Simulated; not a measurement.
# Thickness series of a Hf/GaN/TaC junction

Aim: the conductance of Hf/GaN/TaC junctions as the barrier thickens. The lower electrode is Hf hcp(0001), the upper one TaC rock salt(111); the barrier is GaN zinc blende(111) (whole bilayers). In the first transport cell, after relaxation, the nearest pair of electrode and barrier is Hf–N at 2.49 Å, at a slant, at the lower face and C–Ga at 2.46 Å, at a slant, at the upper one. All share a net of side 3.2 Å, which strains the lower electrode by +0.0 %, the upper one by +1.0 % and the barrier by -0.5 %, against typed lattice constants near PBE's. The first steps treat the bulk electrodes alone.

Method: PBE DFT, plane waves, PAW files, in the first sound run; inputs show where later runs differ.

## (1) Starting point

The structure is hexagonal, space group P6_3/mmc (No. 194). The conventional cell has a = 3.200 Å, b = 3.200 Å, c = 5.050 Å, α = 90.00°, β = 90.00°, γ = 120.00°. Nearest to Hf lie 12 Hf at 3.13 to 3.20 Å.

## (2) Layer spacing of the electrode, 2 atoms, electrode Hf hcp(0001)

The electrode is held to the junction's net and relaxed along the normal; its spacing is used for the ideal lead layers.

The input, input.yaml:

```yaml
crystal:
  lattice:
    - [3.2, 0.0, 0.0]
    - [-1.6, 2.7712812921, 0.0]
    - [0.0, 0.0, 5.05]
  atoms:
    - { symbol: Hf, position: [0.0, 0.0, 0.0] }
    - { symbol: Hf, position: [0.3333333333, 0.6666666667, 0.5] }
kpoints:
  mp_grid: { grid: [12, 12, 6] }
scf:
  occupations: { method: fermi_dirac, width: 0.1 }
  max_iter: 150
hamiltonian:
  xc: pbe
relax:
  f_tol: 0.01
  max_steps: 40
  cell: { fix: [a, b, angles] }
```

The run is started by

```
$ dft run input.yaml --threads 4 --pin off --max-ram 12288MiB --backend cpu --events-out ev --progress --plain --runs-dir out
```

Numbers of over 12 decimals in the logs are rounded to 6 here.

Output:

```text
Engine: dft, aarch64-unknown-linux-gnu
Pseudopotentials: kind: paw
Pseudopotential: Hf, paw, valence charge 26, recommended cutoff 420 eV (normal), Hf.paw
Functional definition: PBE
  parameter kappa = 0.804
  parameter beta = 0.066725
  exchange = pbe_x(kappa = kappa, mu = beta*pi^2/3)
  correlation = pbe_c(beta = beta)
Crystal: 2 atoms, lattice volume = 44.784 Å³
Basis set: ecut = 420 eV, 881 PW (Γ), exchange–correlation on 48×48×72 points (8 copies of the dense FFT grid, shifted against one another)
Bands: 32, of which v1, the nominal top of the filled ones, is band 26 counted from 1 (25 counted from 0)
Symmetry: 24 space group operations
Space group: P63/mmc (ITA 194), of the structure as read, at distance tolerance 3.6e-5 Å
k-points: 76 of 864
Non-local potential: Hf, projectors of the file, l = 0: 3, l = 1: 2, l = 2: 2, l = 3: 3
PAW form: soft (Blöchl's): semilocal exchange-correlation on the pseudo side does not see the compensation charge
PAW one-centre angular grid: Hf, 590 points (default); XC on 64 Gauss nodes
Initial density: superposition of atomic densities (neutral atoms: chi_scale 0, normalization atom), corrected by the library's trained network
Initial wavefunctions: pseudopotential atomic-orbital guess
Functional: x = pbe(κ = 0.804, μ = 0.219515), c = pbe(β = 0.066725)
SCF iter   1: F=—  HF=-31442.749133 eV  |F-HF|=—  |Δ(HF+E_count)|=         —  Δρ=2.87e-3  dr2=1.78e-3  ethr=1.77e-3  ⟨swp⟩=4.4  Hψ=7972  notcnv=0
preconditioner: auto → Kerker (q_TF=auto, 2.797 Å⁻¹)  [metal: Δε(μ)=0.018 eV  Ē_g=17.571 eV  σ=0.100 eV  W_gap=0.04  n_scr=22 (ndim 8)  ℏωp=38.4 eV  f_vac=0.000  D(μ)=1.67/eV (n_scr^D=22)]
SCF iter   2: F=—  HF=-31442.749448 eV  |F-HF|=—  |Δ(HF+E_count)|=   3.15e-4  Δρ=1.81e-3  dr2=7.81e-4  ethr=3.42e-6  ⟨swp⟩=2.5  Hψ=4708  notcnv=0
SCF iter   3: F=—  HF=-31442.749669 eV  |F-HF|=—  |Δ(HF+E_count)|=   2.21e-4  Δρ=2.84e-4  dr2=3.23e-5  ethr=1.50e-6  ⟨swp⟩=3.0  Hψ=4403  notcnv=0
SCF iter   4: F=—  HF=-31442.749681 eV  |F-HF|=—  |Δ(HF+E_count)|=   1.18e-5  Δρ=1.54e-4  dr2=5.83e-6  ethr=6.21e-8  ⟨swp⟩=2.0  Hψ=4426  notcnv=0
SCF iter   5: F=—  HF=-31442.749679 eV  |F-HF|=—  |Δ(HF+E_count)|=   1.84e-6  Δρ=5.31e-5  dr2=6.90e-7  ethr=1.12e-8  ⟨swp⟩=2.1  Hψ=3829  notcnv=0
SCF iter   6: F=-31442.749679 eV  HF=-31442.749679 eV  |F-HF|=1.10e-8  |Δ(HF+E_count)|=   4.38e-7  Δρ=1.28e-5  dr2=3.77e-8  ethr=1.92e-10  ⟨swp⟩=5.3  Hψ=10578  notcnv=0
SCF 1 converged in 6 iterations: F = -31442.749679 eV  dr2 = 3.77e-8
  greatest PAW one-centre occupation: 0.998 electrons in one spin orbital (limit 2), on the Hf atom at site 1 (counted from 0), in its partial waves of l = 0
relax step   1: F+E_penalty+E_count = -31442.74967924 eV  Δ(F+E_penalty+E_count) = +0.000e0 eV  max|allowed force component| = 9.252e-17 eV/Å  Δτ_max = 0.0000 Å  P = +0.786 GPa  Ω = 44.784 Å³  fix = [a, b, alpha, beta, gamma]  reactions: a +0.630, b +0.630 GPa  (6 SCF iters, dr2 threshold 1.00e-7 eV, accepted)
Crystal: 2 atoms, lattice volume = 45.238 Å³
Initial density: handed on by an earlier stage of this run
Initial wavefunctions: those handed on with the density
iter 1 solved again at ethr=5.20e-8 eV; its pass at ethr=3.10e-3 eV (dr2=2.70e-5 eV) is discarded
SCF iter   1: F=—  HF=-31442.749828 eV  |F-HF|=—  |Δ(HF+E_count)|=         —  Δρ=4.53e-4  dr2=4.17e-5  ethr=5.20e-8  ⟨swp⟩=3.0  Hψ=13024  notcnv=0
preconditioner: auto → Kerker (q_TF=auto, 2.792 Å⁻¹)  [metal: Δε(μ)=0.026 eV  Ē_g=17.573 eV  σ=0.100 eV  W_gap=0.07  n_scr=22 (ndim 8)  ℏωp=38.2 eV  f_vac=0.000  D(μ)=1.68/eV (n_scr^D=22)]
SCF iter   2: F=—  HF=-31442.749853 eV  |F-HF|=—  |Δ(HF+E_count)|=   2.49e-5  Δρ=2.52e-4  dr2=1.63e-5  ethr=5.20e-8  ⟨swp⟩=2.0  Hψ=4368  notcnv=0
SCF iter   3: F=—  HF=-31442.749853 eV  |F-HF|=—  |Δ(HF+E_count)|=   7.51e-8  Δρ=9.55e-5  dr2=3.56e-6  ethr=3.13e-8  ⟨swp⟩=2.0  Hψ=3616  notcnv=0
SCF iter   4: F=—  HF=-31442.749852 eV  |F-HF|=—  |Δ(HF+E_count)|=   1.29e-6  Δρ=4.03e-5  dr2=5.27e-7  ethr=6.84e-9  ⟨swp⟩=2.0  Hψ=4415  notcnv=0
SCF iter   5: F=-31442.749851 eV  HF=-31442.749851 eV  |F-HF|=2.09e-8  |Δ(HF+E_count)|=   2.31e-7  Δρ=6.72e-6  dr2=1.98e-8  ethr=3.85e-10  ⟨swp⟩=4.6  Hψ=9302  notcnv=0
SCF 2 converged in 5 iterations: F = -31442.749851 eV  dr2 = 1.98e-8
relax step   2: F+E_penalty+E_count = -31442.74985133 eV  Δ(F+E_penalty+E_count) = -1.721e-4 eV  max|allowed force component| = 3.024e-16 eV/Å  Δτ_max = 0.0000 Å  P = -0.328 GPa  Ω = 45.238 Å³  energy of the carried Pulay correction = -1.263e-4 eV  fix = [a, b, alpha, beta, gamma]  reactions: a -0.056, b -0.056 GPa  (5 SCF iters, dr2 threshold 2.00e-7 eV, accepted)
Crystal: 2 atoms, lattice volume = 45.037 Å³
iter 1 solved again at ethr=7.84e-9 eV; its pass at ethr=3.10e-3 eV (dr2=4.08e-6 eV) is discarded
SCF iter   1: F=—  HF=-31442.750436 eV  |F-HF|=—  |Δ(HF+E_count)|=         —  Δρ=2.01e-4  dr2=8.14e-6  ethr=7.84e-9  ⟨swp⟩=3.1  Hψ=12939  notcnv=0
preconditioner: auto → Kerker (q_TF=auto, 2.794 Å⁻¹)  [metal: Δε(μ)=0.005 eV  Ē_g=17.571 eV  σ=0.100 eV  W_gap=0.01  n_scr=22 (ndim 8)  ℏωp=38.3 eV  f_vac=0.000  D(μ)=1.68/eV (n_scr^D=22)]
SCF iter   2: F=—  HF=-31442.750464 eV  |F-HF|=—  |Δ(HF+E_count)|=   2.85e-5  Δρ=1.13e-4  dr2=3.21e-6  ethr=7.84e-9  ⟨swp⟩=2.0  Hψ=4403  notcnv=0
SCF iter   3: F=—  HF=-31442.750465 eV  |F-HF|=—  |Δ(HF+E_count)|=   1.00e-7  Δρ=4.41e-5  dr2=7.31e-7  ethr=6.17e-9  ⟨swp⟩=2.0  Hψ=3580  notcnv=0
SCF iter   4: F=-31442.750464 eV  HF=-31442.750464 eV  |F-HF|=7.20e-8  |Δ(HF+E_count)|=   2.14e-7  Δρ=1.82e-5  dr2=1.01e-7  ethr=3.85e-10  ⟨swp⟩=3.3  Hψ=10914  notcnv=0
SCF 3 converged in 4 iterations: F = -31442.750464 eV  dr2 = 1.01e-7
relax step   3: F+E_penalty+E_count = -31442.75046423 eV  Δ(F+E_penalty+E_count) = -6.129e-4 eV  max|allowed force component| = 3.140e-16 eV/Å  Δτ_max = 0.0000 Å  P = +0.157 GPa  Ω = 45.037 Å³  energy of the carried Pulay correction = -7.058e-5 eV  fix = [a, b, alpha, beta, gamma]  reactions: a +0.242, b +0.242 GPa  (4 SCF iters, dr2 threshold 2.00e-7 eV, accepted)
Initial wavefunctions: pseudopotential atomic-orbital guess (no wavefunctions were taken with the density)
iter 1 solved again at ethr=3.30e-9 eV; its pass at ethr=3.10e-3 eV (dr2=1.72e-6 eV) is discarded
SCF iter   1: F=—  HF=-31442.750504 eV  |F-HF|=—  |Δ(HF+E_count)|=         —  Δρ=1.98e-5  dr2=1.04e-7  ethr=3.30e-9  ⟨swp⟩=4.1  Hψ=16651  notcnv=0
preconditioner: auto → Kerker (q_TF=auto, 2.794 Å⁻¹)  [metal: Δε(μ)=0.005 eV  Ē_g=17.574 eV  σ=0.100 eV  W_gap=0.01  n_scr=22 (ndim 8)  ℏωp=38.3 eV  f_vac=0.000  D(μ)=1.68/eV (n_scr^D=22)]
SCF iter   2: F=—  HF=-31442.750534 eV  |F-HF|=—  |Δ(HF+E_count)|=   2.99e-5  Δρ=1.29e-5  dr2=5.53e-8  ethr=1.99e-10  ⟨swp⟩=2.1  Hψ=3772  notcnv=0
SCF iter   3: F=—  HF=-31442.750534 eV  |F-HF|=—  |Δ(HF+E_count)|=   9.21e-9  Δρ=4.68e-6  dr2=9.92e-9  ethr=1.06e-10  ⟨swp⟩=2.0  Hψ=4414  notcnv=0
SCF iter   4: F=—  HF=-31442.750534 eV  |F-HF|=—  |Δ(HF+E_count)|=   1.68e-9  Δρ=1.97e-6  dr2=1.82e-9  ethr=1.91e-11  ⟨swp⟩=2.0  Hψ=4404  notcnv=0
SCF iter   5: F=—  HF=-31442.750534 eV  |F-HF|=—  |Δ(HF+E_count)|=  3.67e-10  Δρ=4.01e-7  dr2=1.03e-10  ethr=3.51e-12  ⟨swp⟩=2.1  Hψ=3846  notcnv=0
SCF iter   6: F=-31442.750534 eV  HF=-31442.750534 eV  |F-HF|=7.28e-12  |Δ(HF+E_count)|=  1.46e-11  Δρ=1.01e-7  dr2=5.14e-12  ethr=1.00e-12  ⟨swp⟩=6.6  Hψ=12253  notcnv=0
SCF 4 converged in 6 iterations: F = -31442.750534 eV  dr2 = 5.14e-12
relax step   4: F+E_penalty+E_count = -31442.75053402 eV  Δ(F+E_penalty+E_count) = -6.979e-5 eV  max|allowed force component| = 3.140e-16 eV/Å  Δτ_max = 0.0000 Å  P = +0.158 GPa  Ω = 45.037 Å³  fix = [a, b, alpha, beta, gamma]  reactions: a +0.242, b +0.242 GPa  stress off target by 1.15e-2 GPa on what of the cell is left free  SCF on the basis re-selected at this cell (its energy is not comparable with the rows above)  (6 SCF iters)
basis re-selected at this cell: Δ(F+E_penalty+E_count) = -6.979e-5 eV, ΔP = +0.000 GPa vs the last step (what re-selecting the basis moved, of the pressure what is left beyond the Pulay correction that the steps carried, after the strain that the cell walked since its last selection, with what the two solves' SCF thresholds leave and, on support functions, any second-order correction that the steps lacked; it is no m [...]
SCF converged after 6 iterations
Free energy (F): -31442.750534 eV
Harris-Foulkes:  -31442.750534 eV  (|F-HF|=7.28e-12)
Internal energy: -31442.693174 eV  (E = F + TS)
E sigma→0 (E₀):  -31442.721854 eV
Entropy (-TS):   -0.057360 eV (-28.680 meV/atom)
Fermi energy:    19.748150 eV
--- Per-component energies (eV) ---
  E_band       = 64.522439
  E_kinetic    = 848.030164
  E_local      = -10177.103740  (includes V_loc(G=0)·N_el)
  E_nonlocal   = -2488.740520
  E_hartree    = 4785.324375
  E_xc         = -600.155202
  E_vxc        = -532.288774  (∫ρ·V_xc dr)
  E_paw        = -13855.542148  (= ΣΔE_a)
  E_vpaw       = 2843.976459  (= ΣTr[D̂ρ^β])
  E_aug_tail   = -0.000002  (compensation charges beyond the density's cutoff)
  E_ewald      = -9954.506100
  E_smearing   = -0.057360  (= −TS)
  E_closure    = -0.000000  (closes the sum)
  Σ components = -31442.750534   (vs F -31442.750534, Δ=0.00e0)
--- Forces (eV/Å), atoms counted from 1 ---
  atom   1  Hf     0.00000000     0.00000000    -0.00000000
  atom   2  Hf     0.00000000    -0.00000000     0.00000000
  max |Σ_I F_I| component: 5.55e-17 eV/Å
--- Stress (GPa, compression-positive) ---
        0.242499       0.000000       0.000000
        0.000000       0.242499       0.000000
        0.000000       0.000000      -0.011534
  P = ⅓ Tr σ = 0.1578 GPa (1.578 kbar)
--- Relaxed structure (3 steps of the walk, 3 accepted, 1 SCFs on fresh bases) ---
  F+E_penalty+E_count = -31442.75053402 eV   max|allowed force component| = 3.140e-16 eV/Å   (the final SCF, on the basis selected at the relaxed cell)
  cell:  # Å, volume = 45.0373 Å³
    - [3.200000, 0, 0]
    - [-1.600000, 2.771281, 0]
    - [0, 0, 5.078579]
  atoms:
    - { symbol: Hf, position: [9.251858539620026e-18, -5.0885221963063406e-17, 0] }
    - { symbol: Hf, position: [0.333333, 0.666667, 0.500000] }
```

Wall time 5.5 s (4 threads of Arm Neoverse V1, shared host); peak memory 0.41 GiB; 19 s of CPU time.

Step by step:

```tsv
step	energy less that of the first step (eV)	largest force component (eV/Å)	pressure (GPa)	volume (Å³)
1	0.0000	0.0000	0.79	44.78
2	-0.0002	0.0000	-0.33	45.24
3	-0.0008	0.0000	0.16	45.04
4*	-0.0009	0.0000	0.16	45.04
```

Relaxation steps marked * repeat the geometry before them on a plane-wave basis chosen anew for their cell, so energy and pressure can jump there.

The run keeps the 24 symmetry operations that it works with, so distortions that break them were not tested.

```tsv
conventional cell, symmetrised	before	after	change
a (Å)	3.200	3.200	-0.0 %
b (Å)	3.200	3.200	-0.0 %
c (Å)	5.050	5.079	+0.6 %
volume (Å³/atom)	22.39	22.52	+0.6 %
```

The relaxed structure:

```xyz
2
Lattice="3.2000 0.0000 0.0000 -1.6000 2.7713 0.0000 0.0000 0.0000 5.0786" Properties=species:S:1:pos:R:3 pbc="T T T"
Hf    0.0000    0.0000    0.0000
Hf    0.0000    1.8475    2.5393
```

Numbers from this step:

| Item | Value |
| --- | --- |
| free energy | -31442.7505 eV |
| Fermi energy | 19.75 eV |
| pressure | 0.1578 GPa |

The cell grew by 0.6 % in volume.

## (3) The strained electrode, 6 atoms, electrode TaC rock salt(111)

System of this step: TaC. It takes space group R-3m (No. 166, trigonal). The conventional cell has a = 3.200 Å, b = 3.200 Å, c = 7.704 Å, α = 90.00°, β = 90.00°, γ = 120.00°. Nearest to Ta lie 6 C at 2.25 Å. Nearest to C lie 6 Ta at 2.25 Å. Farther neighbours are not listed.

The electrode is held to the junction's net and relaxed along the normal; its spacing is used for the ideal lead layers.

input.yaml, the sections that differ from step 2:

```yaml
crystal:
  lattice:
    - [3.2, 0.0, 0.0]
    - [-1.6, 2.7712812921, 0.0]
    - [0.0, 0.0, 7.7044419266]
  atoms:
    - { symbol: Ta, position: [0.0, 0.0, 0.0] }
    - { symbol: C, position: [0.3333333333, 0.6666666667, 0.1666666667] }
    - { symbol: Ta, position: [0.6666666667, 0.3333333333, 0.3333333333] }
    - { symbol: C, position: [0.0, 0.0, 0.5] }
    - { symbol: Ta, position: [0.3333333333, 0.6666666667, 0.6666666667] }
    - { symbol: C, position: [0.6666666667, 0.3333333333, 0.8333333333] }
kpoints:
  mp_grid: { grid: [12, 12, 4] }
# scf, hamiltonian, relax: as in step 2
```

Output:

```text
[...]
Crystal: 6 atoms, lattice volume = 68.324 Å³
Basis set: ecut = 420 eV, 1345 PW (Γ), exchange–correlation on 48×48×108 points (8 copies of the dense FFT grid, shifted against one another)
Bands: 32, of which v1, the nominal top of the filled ones, is band 26 counted from 1 (25 counted from 0)
Symmetry: 36 space group operations
[...]
k-points: 69 of 576
[...]
SCF iter   1: F=—  HF=-30553.162488 eV  |F-HF|=—  |Δ(HF+E_count)|=         —  Δρ=2.14e-3  dr2=2.95e-3  ethr=1.77e-3  ⟨swp⟩=5.2  Hψ=9001  notcnv=0
[...]
SCF iter   6: F=-30553.162125 eV  HF=-30553.162125 eV  |F-HF|=4.07e-9  |Δ(HF+E_count)|=   4.79e-9  Δρ=4.13e-6  dr2=7.40e-9  ethr=1.88e-10  ⟨swp⟩=2.4  Hψ=6910  notcnv=0
SCF 1 converged in 6 iterations: F = -30553.162125 eV  dr2 = 7.40e-9
[...]
relax step   1: F+E_penalty+E_count = -30553.16212521 eV  Δ(F+E_penalty+E_count) = +0.000e0 eV  max|allowed force component| = 2.982e-26 eV/Å  Δτ_max = 0.0000 Å  P = -4.958 GPa  Ω = 68.324 Å³  fix = [a, b, alpha, beta, gamma]  reactions: a -6.978, b -6.978 GPa  (6 SCF iters, dr2 threshold 1.00e-7 eV, accepted)
Crystal: 6 atoms, lattice volume = 68.070 Å³
[...]
SCF iter   4: F=-30553.162406 eV  HF=-30553.162406 eV  |F-HF|=3.01e-9  |Δ(HF+E_count)|=   9.47e-7  Δρ=1.12e-5  dr2=6.37e-8  ethr=1.18e-9  ⟨swp⟩=4.9  Hψ=8078  notcnv=0
SCF 2 converged in 4 iterations: F = -30553.162406 eV  dr2 = 6.37e-8
relax step   2: F+E_penalty+E_count = -30553.16240577 eV  Δ(F+E_penalty+E_count) = -2.806e-4 eV  max|allowed force component| = 3.996e-26 eV/Å  Δτ_max = 0.0000 Å  P = -3.807 GPa  Ω = 68.070 Å³  energy of the carried Pulay correction = +4.557e-4 eV  fix = [a, b, alpha, beta, gamma]  (4 SCF iters, dr2 threshold 6.00e-7 eV, rejected (line search))
Crystal: 6 atoms, lattice volume = 68.211 Å³
[...]
SCF iter   6: F=-30553.162652 eV  HF=-30553.162652 eV  |F-HF|=1.09e-11  |Δ(HF+E_count)|=  1.82e-11  Δρ=2.21e-7  dr2=2.75e-11  ethr=1.00e-12  ⟨swp⟩=5.0  Hψ=7856  notcnv=0
SCF 3 converged in 6 iterations: F = -30553.162652 eV  dr2 = 2.75e-11
relax step   3: F+E_penalty+E_count = -30553.16265223 eV  Δ(F+E_penalty+E_count) = -5.270e-4 eV  max|allowed force component| = 4.570e-27 eV/Å  Δτ_max = 0.0000 Å  P = -4.449 GPa  Ω = 68.211 Å³  energy of the carried Pulay correction = +2.026e-4 eV  fix = [a, b, alpha, beta, gamma]  reactions: a -6.671, b -6.671 GPa  (6 SCF iters, accepted)
[...]
SCF iter   4: F=-30553.162403 eV  HF=-30553.162403 eV  |F-HF|=2.91e-11  |Δ(HF+E_count)|=  1.49e-10  Δρ=9.93e-8  dr2=3.68e-12  ethr=1.00e-12  ⟨swp⟩=4.0  Hψ=6997  notcnv=0
SCF 4 converged in 4 iterations: F = -30553.162403 eV  dr2 = 3.68e-12
relax step   4: F+E_penalty+E_count = -30553.16240273 eV  Δ(F+E_penalty+E_count) = +2.495e-4 eV  max|allowed force component| = 3.507e-27 eV/Å  Δτ_max = 0.0000 Å  P = -4.452 GPa  Ω = 68.211 Å³  fix = [a, b, alpha, beta, gamma]  reactions: a -6.673, b -6.673 GPa  stress off target by 1.18e-2 GPa on what of the cell is left free  SCF on the basis re-selected at this cell (its energy is not comparable with the rows above)  (4 SCF iters)
basis re-selected at this cell: Δ(F+E_penalty+E_count) = +2.495e-4 eV, ΔP = -0.004 GPa vs the last step (what re-selecting the basis moved, of the pressure what is left beyond the Pulay correction that the steps carried, after the strain that the cell walked since its last selection, with what the two solves' SCF thresholds leave and, on support functions, any second-order correction that the steps lacked; it is no m [...]
SCF converged after 4 iterations
Free energy (F): -30553.162403 eV
[...]
Internal energy: -30553.103666 eV  (E = F + TS)
E sigma→0 (E₀):  -30553.133034 eV
Entropy (-TS):   -0.058737 eV (-9.790 meV/atom)
Fermi energy:    19.422794 eV
[...]
--- Stress (GPa, compression-positive) ---
       -6.672620      -0.000000       0.000000
        0.000000      -6.672620      -0.000000
        0.000000      -0.000000      -0.011800
  P = ⅓ Tr σ = -4.4523 GPa (-44.523 kbar)
--- Relaxed structure (3 steps of the walk, 2 accepted, 1 SCFs on fresh bases) ---
[...]
cell:  # Å, volume = 68.2110 Å³
    - [3.200000, 0, 0]
    - [-1.600000, 2.771281, 0]
    - [0, 0, 7.691726]
  atoms:
    - { symbol: Ta, position: [0, 0, 0] }
    - { symbol: C, position: [0.333333, 0.666667, 0.166667] }
    - { symbol: Ta, position: [0.666667, 0.333333, 0.333333] }
    - { symbol: C, position: [0, 0, 0.5] }
    - { symbol: Ta, position: [0.333333, 0.666667, 0.666667] }
    - { symbol: C, position: [0.666667, 0.333333, 0.833333] }
```

Wall time 6.7 s (4 threads); peak memory 0.45 GiB.

Relaxation path:

```tsv
step	energy less that of the first step (eV)	largest force component (eV/Å)	pressure (GPa)	volume (Å³)
1	0.0000	0.0000	-4.96	68.32
2	-0.0003	0.0000	-3.81	68.07
3	-0.0005	0.0000	-4.45	68.21
4*	-0.0003	0.0000	-4.45	68.21
```

Relaxation steps marked * repeat the geometry before them on a plane-wave basis chosen anew for their cell, so energy and pressure can jump there. Relaxation step 2 was tried and not accepted.

Forces are held to the 36 operations that the run works with; a distortion that breaks them can't arise in this run.

```tsv
conventional cell, symmetrised	before	after	change
a (Å)	3.200	3.200	-0.0 %
b (Å)	3.200	3.200	-0.0 %
c (Å)	7.704	7.692	-0.2 %
volume (Å³/atom)	11.39	11.37	-0.2 %
```

Final coordinates:

```xyz
6
Lattice="3.2000 0.0000 0.0000 -1.6000 2.7713 0.0000 0.0000 0.0000 7.6917" Properties=species:S:1:pos:R:3 pbc="T T T"
Ta    0.0000    0.0000    0.0000
C     0.0000    1.8475    1.2820
Ta    1.6000    0.9238    2.5639
C     0.0000    0.0000    3.8459
Ta    0.0000    1.8475    5.1278
C     1.6000    0.9238    6.4098
```

Numbers from this step:

- free energy: -30553.1624 eV
- Fermi energy: 19.42 eV
- pressure: -4.452 GPa

[end of part 1 of 7]

[Logs are printed without paths, hosts, clocks, repeated set-up lines and the standing remarks that a program may print on its own settings, such as how far it seeks lower states.]

[Hosts, paths, dates, database ids (printed as entryN), source tags and the programs' standing remarks are cut or masked in the printed files.]
